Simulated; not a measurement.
# armchair germanene nanoribbon (N = 3, Cl edges): bands by functional and under strain

Aim: is the armchair germanene nanoribbon (N = 3, Cl edges) a metal or a semiconductor?

Method: DFT PBE, plane waves, PAW; relaxation of a wire's period, in the first sound run; inputs show where later runs differ.

This is a report of a sequence of runs, with most program output left out.

### Step 1. The structure

The cell holds 10 atoms: 6 Ge and 4 Cl. Cell: a = 14.933 Å, b = 7.670 Å, c = 7.080 Å, α = 90.0°, β = 90.0°, γ = 90.0°. Vacuum lies along a and b. The structure's axis is c.

Coordinates:

```cif
data_structure
_symmetry_space_group_name_H-M 'P 1'
_symmetry_Int_Tables_number 1
_cell_length_a 14.9330
_cell_length_b 7.6700
_cell_length_c 7.0800
_cell_angle_alpha 90.000
_cell_angle_beta 90.000
_cell_angle_gamma 90.000
_cell_volume 810.92
loop_
_atom_site_label
_atom_site_type_symbol
_atom_site_fract_x
_atom_site_fract_y
_atom_site_fract_z
_atom_site_occupancy
Ge1 Ge 0.36313 0.54368 0.00000 1
Ge2 Ge 0.63686 0.54368 0.00000 1
Ge3 Ge 0.36313 0.45632 0.33333 1
Ge4 Ge 0.63686 0.45632 0.33333 1
Cl5 Cl 0.23438 0.45632 0.49011 1
Cl6 Cl 0.76561 0.45632 0.49011 1
Ge7 Ge 0.49999 0.54368 0.50000 1
Ge8 Ge 0.49999 0.45632 0.83333 1
Cl9 Cl 0.23438 0.54368 0.84322 1
Cl10 Cl 0.76561 0.54368 0.84322 1
```

### Step 2. Relaxation of atoms and period

Band widths follow the bond lengths, so the wire is relaxed first. The atoms and the third cell vector are free; the box across stays fixed as vacuum. A Fermi-Dirac smearing is set since the result may be a metal. The pressure printed is a third of the stress's trace over the whole box, vacuum included; only the stress along the axis is relaxed.

Contents of input.yaml:

```yaml
crystal:
  lattice:
    - [14.933, 0.0, 0.0]
    - [0.0, 7.67, 0.0]
    - [0.0, 0.0, 7.08]
  atoms:
    - { symbol: Ge, position: [0.363127061, 0.543676662, 0.0] }
    - { symbol: Ge, position: [0.636859057, 0.543676662, 0.0] }
    - { symbol: Ge, position: [0.363127061, 0.456323338, 0.333333333] }
    - { symbol: Ge, position: [0.636859057, 0.456323338, 0.333333333] }
    - { symbol: Cl, position: [0.234380232, 0.456323338, 0.490112994] }
    - { symbol: Cl, position: [0.765605886, 0.456323338, 0.490112994] }
    - { symbol: Ge, position: [0.499993059, 0.543676662, 0.5] }
    - { symbol: Ge, position: [0.499993059, 0.456323338, 0.833333333] }
    - { symbol: Cl, position: [0.234380232, 0.543676662, 0.843220339] }
    - { symbol: Cl, position: [0.765605886, 0.543676662, 0.843220339] }
kpoints:
  mp_grid: { grid: [1, 1, 12] }
scf:
  occupations: { method: fermi_dirac, width: 0.05 }
hamiltonian:
  xc: pbe
relax:
  cell: { fix: [a, b, alpha, beta, gamma] }
  max_steps: 60
```

On the command line:

```
$ dft run input.yaml --threads 8 --pin off --max-ram 16384MiB --backend cpu --events-out ev --progress --plain --runs-dir out
```

It took 15 s on 8 threads of AMD EPYC 9R45, shared host; peak memory 2.3 GiB.

Step by step:

| step | energy less that of the first step (eV) | largest force component (eV/Å) | pressure (GPa) | volume (Å³) |
| --- | --- | --- | --- | --- |
| 1 | 0.0000 | 2.3295 | 0.38 | 810.92 |
| 2 | -1.6080 | 0.6852 | 0.03 | 819.35 |
| 3 | -1.8332 | 0.3573 | 0.18 | 827.06 |
| 4 | -1.9314 | 0.2015 | -0.08 | 847.69 |
| 5 | -1.7024 | 0.4951 | 0.41 | 824.70 |
| 6 | -1.9572 | 0.0438 | 0.04 | 841.87 |
| 7 | -1.9588 | 0.0215 | 0.07 | 843.08 |
| 8 | -1.9601 | 0.0221 | 0.06 | 845.53 |
| 9 | -1.9538 | 0.1003 | 0.08 | 843.30 |
| 10 | -1.9609 | 0.0027 | 0.07 | 846.41 |
| 11 | -1.9611 | 0.0047 | 0.06 | 847.70 |
| 12* | -1.9627 | 0.0049 | 0.06 | 847.70 |

Relaxation steps marked * repeat the geometry before them on a plane-wave basis chosen anew for their cell, so energy and pressure can jump there. Relaxation steps 5, 9 were tried and not accepted.

Forces are held to the 4 operations that the run works with; a distortion that breaks them can't arise in this run.

| cell as run | before | after | change |
| --- | --- | --- | --- |
| c (Å) | 7.080 | 7.401 | +4.5 % |

The atoms that moved most (Å, along periodic axes as changes of fractional coordinates times the final cell, across vacuum about the mean position):

| atom | dx | dy | dz | length |
| --- | --- | --- | --- | --- |
| Cl6 | -0.142 | -0.015 | -0.440 | 0.463 |
| Cl5 | 0.142 | -0.015 | -0.440 | 0.463 |
| Cl10 | -0.142 | 0.015 | 0.440 | 0.463 |
| Cl9 | 0.142 | 0.015 | 0.440 | 0.463 |
| Ge3 | 0.226 | -0.186 | -0.112 | 0.314 |
| Ge4 | -0.226 | -0.186 | -0.112 | 0.314 |
| Ge2 | -0.226 | 0.186 | 0.112 | 0.314 |
| Ge1 | 0.226 | 0.186 | 0.112 | 0.314 |

This step gave:

```yaml
energy_at_zero_smearing: -30089.0637 eV
cell_length_along_the_wire: 7.401 Å
```

The cell's length comes to 7.401 Å with spin left out.

### Step 3. The perfect wire

This step: DFT PBE, plane waves, PAW; channels and complex bands of a perfect wire.

At the relaxed period the Bloch states of the perfect wire are found at each energy: those that move forward count the open channels, and those that decay describe how a disturbance dies away inside the wire itself. An energy step of 0.035 eV is under the 0.039 eV that the program asks for its thermal average at 300 K.

Contents of input.yaml:

```yaml
crystal:
  lattice:
    - [14.933, 0.0, 0.0]
    - [0.0, 7.67, 0.0]
    - [0.0, 0.0, 7.4011210913]
  atoms:
    - { symbol: Ge, position: [0.37829289, 0.567873342, 0.015184972] }
    - { symbol: Ge, position: [0.621693228, 0.567873342, 0.015184972] }
    - { symbol: Ge, position: [0.37829289, 0.432126658, 0.318148361] }
    - { symbol: Ge, position: [0.621693228, 0.432126658, 0.318148361] }
    - { symbol: Cl, position: [0.243919744, 0.454361139, 0.430676122] }
    - { symbol: Cl, position: [0.756066374, 0.454361139, 0.430676122] }
    - { symbol: Ge, position: [0.499993059, 0.553069317, 0.50676884] }
    - { symbol: Ge, position: [0.499993059, 0.446930683, 0.826564493] }
    - { symbol: Cl, position: [0.243919744, 0.545638861, 0.902657211] }
    - { symbol: Cl, position: [0.756066374, 0.545638861, 0.902657211] }
kpoints:
  mp_grid: { grid: [1, 1, 11] }
  band_path: { path: ["Γ", Z], npoints: 50 }
scf:
  occupations: { method: fermi_dirac, width: 0.05 }
hamiltonian:
  xc: pbe
output:
  transmission:
    e_range: [-2, 2]
    de: 0.035
    kmesh: [1, 1]
    reduced_basis: true
    leads: [[0, 0]]
  dos: { e_range: [-5, 4] }
  write_potential: true
  write_density: true
  volumetric_format: npy
  elf: true
```

Elapsed: 97 s, on 8 threads; peak memory 3.1 GiB.

Numbers from this step:

* energy at zero smearing: -30089.0636 eV
* channels at the energy nearest the Fermi level, one spin: 0
* conductance of the lead as this run defines it: 6.16e-5 G₀
* slowest decay in the lead at the energy nearest the Fermi level: 0.0835 Å⁻¹
* band gap: 0.5519 eV

The open channels of the lead, one spin by energy, zero at the Fermi level:

| energy (eV) | open channels of the lead, one spin |
| --- | --- |
| -2.00 | 0 |
| -1.90 | 0 |
| -1.79 | 0 |
| -1.69 | 0 |
| -1.58 | 0 |
| -1.48 | 3 |
| -1.37 | 3 |
| -1.23 | 3 |
| -1.12 | 2 |
| -1.02 | 2 |
| -0.92 | 2 |
| -0.81 | 2 |
| -0.70 | 1 |
| -0.60 | 1 |
| -0.49 | 2 |
| -0.39 | 1 |
| -0.28 | 0 |
| -0.18 | 0 |
| -0.07 | 0 |
| -0.01 | 0 |
| 0.07 | 0 |
| 0.17 | 0 |
| 0.28 | 1 |
| 0.38 | 1 |
| 0.48 | 1 |
| 0.59 | 1 |
| 0.69 | 1 |
| 0.80 | 1 |
| 0.91 | 1 |
| 1.01 | 1 |
| 1.11 | 1 |
| 1.22 | 1 |
| 1.36 | 1 |
| 1.47 | 1 |
| 1.57 | 2 |
| 1.68 | 0 |
| 1.78 | 0 |
| 1.89 | 1 |
| 1.99 | 1 |

The slowest values at each energy, most degenerate partners merged, listed up to 1.5 1/Å. Im kz of the slowest decaying states against energy, zero at the Fermi level:

| energy (eV) | decay 1 (Å⁻¹) | decay 2 (Å⁻¹) | decay 3 (Å⁻¹) | decay 4 (Å⁻¹) |
| --- | --- | --- | --- | --- |
| -2.000 | 0.165 | 0.204 | 0.233 | 0.312 |
| -1.790 | 0.159 | 0.194 | 0.263 | 0.346 |
| -1.615 | 0.104 | 0.135 | 0.297 | 0.375 |
| -1.405 | 0.00885 | 0.326 | 0.405 | 0.581 |
| -1.195 | 0.347 | 0.431 | 0.570 | 0.720 |
| -0.985 | 0.125 | 0.360 | 0.457 | 0.542 |
| -0.810 | 0.167 | 0.368 | 0.491 | 0.723 |
| -0.600 | 0.0256 | 0.197 | 0.373 | 0.470 |
| -0.390 | 0.0496 | 0.218 | 0.373 | 0.426 |
| -0.215 | 0.0830 | 0.231 | 0.256 | 0.370 |
| -0.005 | 0.0835 | 0.243 | 0.310 | 0.362 |
| 0.205 | 0.0440 | 0.252 | 0.328 | 0.348 |
| 0.415 | 0.262 | 0.324 | 0.331 | 0.489 |
| 0.590 | 0.283 | 0.324 | 0.490 | 0.703 |
| 0.800 | 0.266 | 0.304 | 0.489 | 0.687 |
| 1.010 | 0.239 | 0.266 | 0.485 | 0.648 |
| 1.185 | 0.195 | 0.205 | 0.481 | 0.605 |
| 1.395 | 0.164 | 0.177 | 0.230 | 0.474 |
| 1.605 | 0.168 | 0.186 | 0.334 | 0.465 |
| 1.815 | 0.0979 | 0.129 | 0.180 | 0.375 |

The electronic bands at the labelled points (eV, zero at the Fermi level):

| point | band 53 | band 54 | band 55 | band 56 | band 57 | band 58 | band 59 | band 60 |
| --- | --- | --- | --- | --- | --- | --- | --- | --- |
| Γ | -1.53 | -1.17 | -0.46 | -0.31 | 0.24 | 1.29 | 1.38 | 1.84 |
| halfway | -1.43 | -1.23 | -0.95 | -0.36 | 0.84 | 1.26 | 1.52 | 1.93 |
| Z | -1.43 | -1.40 | -0.75 | -0.59 | 1.27 | 1.42 | 1.55 | 2.05 |

Valence density in the ca plane at fractional y = 0.432, with atoms of Ge and Cl within 0.2 Å of it. It is the smooth field of the valence electrons, not physical close to the nuclei.

Ten steps, logarithmic in the rise over the least value, from '0' (0 e/Å³) to '9' (24 e/Å³), each cell a mean:
```
000000000000000000000
000000000000000000000
000000000000000000000
000000000000000000000
000000123332000001111
100001244343100012232
100001234442100001222
100012232211000000111
111125995210000000001
111125885210000001111
100011222111101123321
100000011111111379841
100000111111111268731
110112332211000112211
111126995210000000111
111124774210000000001
100001223321000000111
100001234343100011222
100000234343100001222
000000012221000000110
000000000000000000000
000000000000000000000
000000000000000000000
000000000000000000000
```
Columns run along c (7.4 Å), rows up along a (14.9 Å). Atoms in or near the plane, at fractional coordinates: Ge at (0.32, 0.38), Ge at (0.32, 0.62), Cl at (0.43, 0.24), Cl at (0.43, 0.76), Ge at (0.83, 0.50).

ELF in the ca plane at fractional y = 0.432, with atoms of Ge and Cl within 0.2 Å of it. It is the smooth field of the valence electrons, not physical close to the nuclei.

Ten even steps from '0' (0.00) to '9' (0.89), each cell a mean:
```
000000000000000000000
000000000000000000000
000000111110000000000
310002566653200013444
741015899998620157888
851016997699830279999
630013788799830168988
323443346665300023444
346752002331000001233
445753113564211245665
532344456764445544567
410001234333466410135
420012345433466421245
533454446764334555677
346752002453100124554
235753112331000001222
321223467887510035665
740014897699830279999
851016998799830179999
630005799887410036777
210001344432100001233
000000000000000000000
000000000000000000000
000000000000000000000
```
Columns run along c (7.4 Å), rows up along a (14.9 Å). Atoms in or near the plane, at fractional coordinates: Ge at (0.32, 0.38), Ge at (0.32, 0.62), Cl at (0.43, 0.24), Cl at (0.43, 0.76), Ge at (0.83, 0.50).

Electrostatic potential energy in the ca plane at fractional y = 0.432, with atoms of Ge and Cl within 0.2 Å of it. With pseudopotentials it is smooth inside the atoms' cores, unlike the true potential.

Ten even steps from '_' (-42 eV) to '@' (4 eV), each cell a mean:
```
@@@@@@@@@@@@@@@@@@@@@@@@@@@@@@@@@@@@@@@@@@
@@@@@@@@@@@@@@@@@@@@@@@@@@@@@@@@@@@@@@@@@@
@@@@@@@@@@@@@@@@@@@@@@@@@@@@@@@@@@@@@@@@@@
@@@@@@@@@@@@@@@@@@@@@@@@@@@@@@@@@@@@@@@@@@
@@@@@@@@@@@@@@##++==++%%@@@@@@@@@@@@@@@@@@
@@@@@@@@@@@@%%--______++@@@@@@@@@@%%####%%
@@@@@@@@@@@@%%++....::##@@@@@@@@@@@@%%%%%%
%%%%@@%%%%**++++**##%%@@@@@@@@@@@@@@@@@@%%
####%%%%++..____::++%%@@@@@@@@@@@@@@@@%%##
####%%%%**::____::**%%@@@@@@@@@@@@%%%%%%%%
%%%%@@@@%%##****##%%%%%%%%@@%%##++==++##%%
%%@@@@@@@@@@%%%%%%##****##%%##==..____--##
%%@@@@@@@@%%%%%%%%##**##%%%%%%++::....==##
%%%%%%%%##++====**##%%%%@@@@@@%%##**##%%%%
####%%%%++..____..++%%@@@@@@@@@@@@@@@@%%##
##%%%%%%**::....--**%%@@@@@@@@@@@@@@@@%%%%
@@@@@@@@%%%%##******##@@@@@@@@@@@@@@@@@@%%
@@@@@@@@@@@@%%--____..**@@@@@@@@@@%%####%%
@@@@@@@@@@@@%%==____..**@@@@@@@@@@%%####%%
@@@@@@@@@@@@@@%%##**##@@@@@@@@@@@@@@@@@@@@
@@@@@@@@@@@@@@@@@@@@@@@@@@@@@@@@@@@@@@@@@@
@@@@@@@@@@@@@@@@@@@@@@@@@@@@@@@@@@@@@@@@@@
@@@@@@@@@@@@@@@@@@@@@@@@@@@@@@@@@@@@@@@@@@
@@@@@@@@@@@@@@@@@@@@@@@@@@@@@@@@@@@@@@@@@@
```
Columns run along c (7.4 Å; values clipped at the 3rd and 97th percentile), rows up along a (14.9 Å). Atoms in or near the plane, at fractional coordinates: Ge at (0.32, 0.38), Ge at (0.32, 0.62), Cl at (0.43, 0.24), Cl at (0.43, 0.76), Ge at (0.83, 0.50).

By hand: a barrier of this wire, of length L, would pass T ∝ exp(−2κL) at this energy; with κ = 0.0835 Å⁻¹ one decade takes ln 10 / (2κ) = 13.8 Å.

At the computed energy nearest the Fermi level there are 0 channels a spin, and the thermal average gives 6.2e-5 G₀; the gap is 0.55 eV.

### Step 4. Levels at the same atoms, level LDA, cutoff 420 eV

This step: DFT LDA, plane waves, PAW; bands of a perfect wire at the PBE geometry.

The atoms stay at the PBE geometry and the functional changes. At fixed atoms LDA and the gradient-corrected functionals usually give like bands; this run checks that. Against the first PBE run of this kind, the mesh along the wire has 9 points against 11.

input.yaml: that of step 3 with these lines changed.

```diff
@@ -17,3 +17,3 @@
 kpoints:
-  mp_grid: { grid: [1, 1, 11] }
+  mp_grid: { grid: [1, 1, 9] }
   band_path: { path: ["Γ", Z], npoints: 50 }
@@ -22,14 +22,2 @@
 hamiltonian:
-  xc: pbe
-output:
-  transmission:
-    e_range: [-2, 2]
-    de: 0.035
-    kmesh: [1, 1]
-    reduced_basis: true
-    leads: [[0, 0]]
-  dos: { e_range: [-5, 4] }
-  write_potential: true
-  write_density: true
-  volumetric_format: npy
-  elf: true
+  xc: lda
```

Run time: 4.2 s. Hardware: 8 threads; peak memory 3 GiB; 32 s of CPU time.

Numbers from this step:

```yaml
energy_at_zero_smearing: -29469.8075 eV
band_gap: 0.5328 eV
```

The electronic bands at the labelled points (eV, zero at the Fermi level):

| point | band 53 | band 54 | band 55 | band 56 | band 57 | band 58 | band 59 | band 60 |
| --- | --- | --- | --- | --- | --- | --- | --- | --- |
| Γ | -1.51 | -1.16 | -0.46 | -0.30 | 0.23 | 1.28 | 1.28 | 1.86 |
| halfway | -1.41 | -1.21 | -0.94 | -0.35 | 0.83 | 1.25 | 1.45 | 1.93 |
| Z | -1.41 | -1.38 | -0.72 | -0.59 | 1.26 | 1.40 | 1.55 | 2.00 |

The gap is 0.533 eV, against 0.552 eV under PBE at the relaxed period.

### Step 5. Another level of theory, level PBEsol, cutoff 420 eV

This step: DFT PBEsol, plane waves, PAW; bands of a perfect wire at the PBE geometry.

input.yaml: that of step 4 with these lines changed.

```diff
@@ -22,2 +22,2 @@
 hamiltonian:
-  xc: lda
+  xc: pbesol
```

Run time: 4.3 s. Hardware: 8 threads; peak memory 3 GiB.

The gap is 0.546 eV, against 0.552 eV under PBE at the relaxed period.

### Step 6. Another level of theory, level r2SCAN, cutoff 500 eV

This step: DFT r2SCAN, plane waves, PAW; bands of a perfect wire at the PBE geometry.

The atoms stay at the PBE geometry and the functional changes. r2SCAN also reads the kinetic-energy density; it often gives larger moments and wider gaps than PBE, at a higher cost. Against the first PBE run of this kind, the cutoff is 500 eV against 420 and the mesh along the wire has 9 points against 11.

input.yaml: that of step 5 with these lines changed.

```diff
@@ -22,2 +22,2 @@
 hamiltonian:
-  xc: pbesol
+  xc: r2scan
```

The job ended after 8.2 s (8 threads; peak memory 4.8 GiB).

Electronic bands along the path, in eV, zero at the Fermi level:

| point | band 53 | band 54 | band 55 | band 56 | band 57 | band 58 | band 59 | band 60 |
| --- | --- | --- | --- | --- | --- | --- | --- | --- |
| Γ | -1.65 | -1.26 | -0.48 | -0.34 | 0.28 | 1.39 | 1.69 | 2.11 |
| halfway | -1.53 | -1.33 | -1.00 | -0.40 | 0.91 | 1.37 | 1.79 | 2.20 |
| Z | -1.51 | -1.48 | -0.84 | -0.63 | 1.38 | 1.59 | 1.68 | 2.33 |

The gap is 0.624 eV, against 0.552 eV under PBE at the relaxed period.

### Step 7. Levels at the same atoms, level HSE06, cutoff 420 eV

This step: DFT HSE06, plane waves, PAW; levels of a perfect wire at the PBE geometry.

The atoms stay at the PBE geometry and the functional changes. HSE06 mixes in a quarter of short-range exact exchange, which removes part of the self-interaction that closes gaps; it is dear, so the mesh is thinner and no path is run. Against the first PBE run of this kind, the mesh along the wire has 5 points against 11.

input.yaml: that of step 6 with these lines changed.

```diff
@@ -17,4 +17,3 @@
 kpoints:
-  mp_grid: { grid: [1, 1, 9] }
-  band_path: { path: ["Γ", Z], npoints: 50 }
+  mp_grid: { grid: [1, 1, 5] }
 scf:
@@ -22,2 +21,2 @@
 hamiltonian:
-  xc: r2scan
+  xc: hse06
```

Wall time 25 s (8 threads); peak memory 8.3 GiB.

The gap is 0.878 eV, against 0.552 eV under PBE at the relaxed period.

### Step 8. Comparing the runs

Times are for 8 threads of AMD EPYC 9R45, shared host. The series side by side:

| no. | level | band gap (eV) | time | memory (GiB) |
| --- | --- | --- | --- | --- |
| 1 | LDA | 0.5328 | 4.2 s | 3.0 |
| 2 | PBEsol | 0.5456 | 4.3 s | 3.0 |
| 3 | r2SCAN | 0.6241 | 8.2 s | 4.8 |
| 4 | HSE06 | 0.8783 | 25 s | 8.3 |

### Step 9. With spin-orbit coupling

This step: DFT PBE, plane waves, fully relativistic PAW; bands of a perfect wire with spin-orbit coupling.

Spin-orbit coupling mixes the spins and splits bands that cross or touch without it, so it can open or close channels. Fully relativistic datasets take the place of the scalar ones. Against the first PBE run of this kind, the mesh along the wire has 7 points against 11.

input.yaml: that of step 7 with these lines changed.

```diff
@@ -17,3 +17,4 @@
 kpoints:
-  mp_grid: { grid: [1, 1, 5] }
+  mp_grid: { grid: [1, 1, 7] }
+  band_path: { path: ["Γ", Z], npoints: 50 }
 scf:
@@ -21,2 +22,6 @@
 hamiltonian:
-  xc: hse06
+  xc: pbe
+  pseudopotentials: { kind: paw_fr }
+magnetization:
+  noncollinear: true
+  spin_orbit: true
```

It took 59 s on 8 threads; peak memory 12 GiB; 7.7 min of CPU time.

This step gave:

```
energy at zero smearing : -30089.7004 eV
band gap                : 0.5515 eV
```

Electronic bands along the path, in eV, zero at the Fermi level:

| point | band 109 | band 110 | band 111 | band 112 | band 113 | band 114 | band 115 | band 116 |
| --- | --- | --- | --- | --- | --- | --- | --- | --- |
| Γ | -0.46 | -0.46 | -0.30 | -0.30 | 0.25 | 0.25 | 1.29 | 1.29 |
| halfway | -0.94 | -0.94 | -0.36 | -0.36 | 0.84 | 0.84 | 1.27 | 1.27 |
| Z | -0.75 | -0.75 | -0.59 | -0.59 | 1.28 | 1.28 | 1.43 | 1.43 |

The gap is 0.551 eV, against 0.552 eV under PBE at the relaxed period, with no moment.

(Continued in part 2 of 2.)

[Logs are printed without paths, hosts, clocks, repeated set-up lines and the standing remarks that a program may print on its own settings, such as how far it seeks lower states.]

[Hosts, paths, dates, database ids (printed as entryN), source tags and the programs' standing remarks are cut or masked in the printed files.]
